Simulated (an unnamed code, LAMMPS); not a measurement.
**A faulty run on aqueous Cd2+ and triflate, 1.6 mol of salt per kg of water at 300 K (122 atoms)**

Program: the unnamed code. The cell: 41 O, 2 S, 2 C, 6 F, 70 H and 1 Cd.

Input file input.yaml:

```yaml
crystal:
  lattice:
    - [10.82721, 0.0, 0.0]
    - [0.0, 10.82721, 0.0]
    - [0.0, 0.0, 10.82721]
  atoms:
    - { symbol: O, position: [0.77425, 0.93683, 0.9597] }
    - { symbol: S, position: [0.65151, 0.97941, 0.92081] }
    - { symbol: O, position: [0.62428, 0.10152, 0.96609] }
    - { symbol: O, position: [0.55219, 0.89234, 0.93817] }
    - { symbol: C, position: [0.66235, 0.99939, 0.75302] }
    - { symbol: F, position: [0.77104, 0.04896, 0.71392] }
    - { symbol: F, position: [0.56771, 0.07822, 0.71558] }
    - { symbol: F, position: [0.64521, 0.89215, 0.68918] }
    - { symbol: O, position: [0.60871, 0.70019, 0.41164] }
    - { symbol: S, position: [0.52567, 0.78699, 0.35051] }
    - { symbol: O, position: [0.41365, 0.80967, 0.42277] }
    - { symbol: O, position: [0.49512, 0.74627, 0.22709] }
    - { symbol: C, position: [0.60224, 0.94736, 0.33897] }
    - { symbol: F, position: [0.72906, 0.93707, 0.33334] }
    - { symbol: F, position: [0.57706, 0.01872, 0.44145] }
    - { symbol: F, position: [0.55919, 0.01675, 0.24647] }
    - { symbol: O, position: [0.69321, 0.62751, 0.61857] }
    - { symbol: H, position: [0.65243, 0.65473, 0.5403] }
    [... 98 atom lines left out ...]
    - { symbol: H, position: [0.91565, 0.16468, 0.41462] }
    - { symbol: H, position: [0.98255, 0.03756, 0.36866] }
    - { symbol: O, position: [0.35181, 0.76532, 0.04412] }
    - { symbol: H, position: [0.3751, 0.8265, 0.97897] }
    - { symbol: H, position: [0.41419, 0.76758, 0.11219] }
    - { symbol: Cd, position: [0.10959, 0.24891, 0.27316] }
kpoints:
  mp_grid: { grid: [1, 1, 1] }
hamiltonian:
  xc: pbe
  dispersion: d4
scf:
  occupations: { method: gaussian, width: 0.025 }
  eigensolver: { kind: { support_functions: { accuracy: medium, spacing: 0.6 } } }
  max_iter: 100
output:
  forces: true
```

Started as:

```sh
$ dft run input.yaml --threads 4 --pin off --max-ram 8192MiB --backend cpu --events-out ev --progress --plain --runs-dir out
```

Numbers of over 12 decimals in the logs are rounded to 6 here.

Log:

```text
Warning: scf.eigensolver.kind.support_functions: disabling space-group detection — the functions' gradient is summed over unrotated k-points, so no spatial operation reduces the k-mesh or symmetrises the density; time reversal is kept, so that k and −k are solved as one point where they differ and the mesh holds both, and exact exchange and, on two spinor components, a DFT+U term hold to it where the run has them: [...]
Warning: basis.ecutwfc = 631 eV, auto-derived: no grid that the accuracy of the support functions lays serves the files at the lower one that their records recommend; a deck with other species or settings can derive another value
settings of this run that can trade accuracy for cost: scf.eigensolver.kind.support_functions [...]
Engine: dft, x86_64-unknown-linux-gnu
Pseudopotentials: kind: paw
Pseudopotential: O, paw, valence charge 6, recommended cutoff 420 eV (normal), O.paw
Pseudopotential: S, paw, valence charge 6, recommended cutoff 420 eV (normal), S.paw
Pseudopotential: C, paw, valence charge 4, recommended cutoff 420 eV (normal), C.paw
Pseudopotential: F, paw, valence charge 7, recommended cutoff 420 eV (normal), F.paw
Pseudopotential: H, paw, valence charge 1, recommended cutoff 420 eV (normal), H.paw
Pseudopotential: Cd, paw, valence charge 20, recommended cutoff 420 eV (normal), Cd.paw
[... 5 lines on functional and potentials left out ...]
Crystal: 122 atoms, lattice volume = 1269.257 Å³
Basis set: ecut = 631 eV, 45769 PW (Γ), exchange–correlation on 180×180×180 points (8 copies of the dense FFT grid, shifted against one another)
Bands: 239, of which v1, the nominal top of the filled ones, is band 199 counted from 1 (198 counted from 0)
Symmetry: 1 space group operations
k-points: 1
[... 13 lines on functional and potentials left out ...]
Initial density: superposition of atomic densities (chi_scale 0.1, normalization cell), built separately for each of the 32 bonded fragments (scf.initial_density.interfragment_charge_transfer: auto; true builds it for the cell as a whole; a typed value also counts as a typed key of the start: scf.initial_density.chi_scale says what that changes, if anything)
Initial wavefunctions: pseudopotential atomic-orbital guess
Functional: x = pbe(κ = 0.804, μ = 0.219515), c = pbe(β = 0.066725)
SCF iter   1: F=—  HF=-39383.163112 eV  |F-HF|=—  |Δ(HF+E_count)|=         —  Δρ=1.28e-1  dr2=9.75e1  ethr=1.00e-1
preconditioner: auto → Resta (q_TF=auto, 2.249 Å⁻¹)  ε∞=7.9  [insulator: Δε(μ)=2.343 eV  Ē_g=13.628 eV  σ=0.025 eV  W_gap=1.00  n_scr=250 (ndim 8)  ℏωp=17.9 eV  f_vac=0.182  D(μ)=0.00/eV (n_scr^D=0)  ε∞_Penn≈2.7]
SCF iter   2: F=—  HF=-39452.347181 eV  |F-HF|=—  |Δ(HF+E_count)|=    6.92e1  Δρ=6.21e-2  dr2=4.13e1  ethr=2.45e-2
SCF iter   3: F=—  HF=-39447.481543 eV  |F-HF|=—  |Δ(HF+E_count)|=    4.87e0  Δρ=2.79e-2  dr2=7.06e0  ethr=1.04e-2  κ⁻¹=1.0e0(r=1)
SCF iter   4: F=—  HF=-39447.504014 eV  |F-HF|=—  |Δ(HF+E_count)|=   2.25e-2  Δρ=8.61e-3  dr2=1.45e0  ethr=1.77e-3  κ⁻¹=1.5e-1(r=2)
SCF iter   5: F=—  HF=-39447.878873 eV  |F-HF|=—  |Δ(HF+E_count)|=   3.75e-1  Δρ=3.47e-3  dr2=3.04e-1  ethr=3.63e-4  κ⁻¹=7.5e-3(r=3)
SCF iter   6: F=—  HF=-39447.970243 eV  |F-HF|=—  |Δ(HF+E_count)|=   9.14e-2  Δρ=1.48e-3  dr2=8.42e-2  ethr=7.63e-5  κ⁻¹=2.1e-3(r=4)
SCF iter   7: F=—  HF=-39448.054294 eV  |F-HF|=—  |Δ(HF+E_count)|=   8.41e-2  Δρ=9.87e-4  dr2=1.94e-2  ethr=2.12e-5  κ⁻¹=1.7e-4(r=5)
SCF iter   8: F=—  HF=-39448.076700 eV  |F-HF|=—  |Δ(HF+E_count)|=   2.24e-2  Δρ=3.17e-4  dr2=3.22e-3  ethr=4.86e-6  κ⁻¹=5.3e-5(r=6)
SCF iter   9: F=—  HF=-39448.088139 eV  |F-HF|=—  |Δ(HF+E_count)|=   1.14e-2  Δρ=2.47e-4  dr2=1.15e-3  ethr=8.10e-7  κ⁻¹=1.4e-5(r=7)
SCF iter  10: F=—  HF=-39448.094283 eV  |F-HF|=—  |Δ(HF+E_count)|=   6.14e-3  Δρ=6.92e-5  dr2=1.51e-4  ethr=2.89e-7  κ⁻¹=9.2e-6(r=7)
SCF iter  11: F=—  HF=-39448.098391 eV  |F-HF|=—  |Δ(HF+E_count)|=   4.11e-3  Δρ=3.53e-5  dr2=3.61e-5  ethr=3.79e-8  κ⁻¹=1.8e-5(r=7)
SCF iter  12: F=—  HF=-39448.101317 eV  |F-HF|=—  |Δ(HF+E_count)|=   2.93e-3  Δρ=1.71e-5  dr2=9.45e-6  ethr=9.08e-9  κ⁻¹=2.7e-5(r=7)
SCF iter  13: F=-39448.103520 eV  HF=-39448.103520 eV  |F-HF|=5.73e-8  |Δ(HF+E_count)|=   2.20e-3  Δρ=8.72e-6  dr2=1.92e-6  ethr=2.37e-9
SCF 1 converged in 13 iterations: F = -39448.126788 eV  dr2 = 1.92e-6
[...]
SCF converged after 13 iterations
Stability not checked: this state was not tested for a lower state beside it, because the mixer in use, unlike msr1, does not test its closes by its own steps (another_mixer; see scf.mixing.algorithm and scf.lower_state_search)
Free energy (F): -39448.126788 eV
Harris-Foulkes:  -39448.126788 eV  (|F-HF|=5.73e-8)
Internal energy: -39448.126788 eV  (E = F + TS)
E sigma→0 (E₀):  -39448.126788 eV
Fermi energy:    0.977630 eV
--- Per-component energies (eV) ---
  E_band       = -4326.122413
  E_kinetic    = 11653.960790
  E_local      = -39362.868950  (includes V_loc(G=0)·N_el)
  E_nonlocal   = 1209.298959
  E_softening  = -5.756497  (part of E_nonlocal)
  E_grid_corr  = -193.478487  (part of E_nonlocal)
  E_hartree    = 15199.545886
  E_xc         = -5027.747516
  E_vxc        = -6354.384335  (∫ρ·V_xc dr)
  E_paw        = -12657.443551  (= ΣΔE_a)
  E_vpaw       = -1871.180318  (= ΣTr[D̂ρ^β])
  E_aug_tail   = 0.014476  (compensation charges beyond the density's cutoff)
  E_ewald      = -10458.049136
  E_disp       = -4.814478  (pairwise vdW)
  E_smearing   = -0.000000  (= −TS)
  E_closure    = -0.000000  (closes the sum)
  E_support_correction = -0.023269  (second-order, or where that is not computed along the SCF)
  E_support_correction_error = 1.1e-7  (of E_support_correction; not in F)
  Σ components = -39448.126788   (vs F -39448.126788, Δ=0.00e0)
--- Forces (eV/Å), atoms counted from 1 ---
  atom   1  O     -5.05167354     1.69746172     1.08685180
  atom   2  S      1.25230661    -1.96345349     0.77854354
  atom   3  O     -0.80736441     1.58871528     9.10929261
  atom   4  O      9.06294947     4.54669636    -0.31404284
  atom   5  C     -2.08874671    -0.81312783    -0.30040973
  atom   6  F     -0.82840131    15.91812668    15.44162338
  atom   7  F     -7.92411061   -13.24689962    16.88252113
  atom   8  F      1.49900746     6.17657479    -4.83026265
  atom   9  O     -5.98893032    -5.90315000    -9.42848739
  atom  10  S     -0.89536386    -0.72935138    -0.13767685
  atom  11  O     -0.26185575     4.56014185     6.43484196
  atom  12  O     -6.27507144    -4.45906763     2.72838517
  atom  13  C      2.13407012     0.43965233     2.58915971
  atom  14  F     -0.40715316     0.51647535    -0.73292611
[...]
atom 121  H     -2.85529710     0.06653328    -1.87891844
  atom 122  Cd     7.98438817     0.66335221     3.70984554
  max |Σ_I F_I| component: 6.89e1 eV/Å
--- Band table (eV) ---
  k-point 0: bands = ["-106.1445", "-66.5098", "-66.4491", "-66.0661", [... 191 levels ...], "-1.1377", "-0.9834", "-0.8334", "-0.7993", "2.7545", "3.4039", "3.6326", "3.7686", "4.2662", "4.3211", "4.4190", "4.6347"]
  guard bands above this table: 32 of the run's 239 bands (output.publish_guard_bands: true publishes all)
settings of this run that can trade accuracy for cost: scf.eigensolver.kind.support_functions [...]
```

The job ended after 21 s (4 threads of AMD EPYC 9R45, shared host; peak memory 2 GiB).

Against a sound run (Kohn-Sham DFT, PBE+D4, PAW (set soft_2), plane waves):

* r.m.s. difference of force components: 4452 meV/Å
* longest difference of force vectors: 22410 meV/Å
* force difference over r.m.s. force: 677.1 %
* energy difference: 2851 meV/atom

Q: Name the fault and the fix.

A grid far too coarse: support_functions.accuracy = "medium" and support_functions.spacing = 0.6.

The fix is to leave the spacing at the level's default.

The run converged all the same, so the exit status doesn't show the fault.

[Logs are printed without paths, hosts, clocks, repeated set-up lines and the standing remarks that a program may print on its own settings, such as how far it seeks lower states.]

[Hosts, paths, dates, database ids (printed as entryN), source tags and the programs' standing remarks are cut or masked in the printed files.]
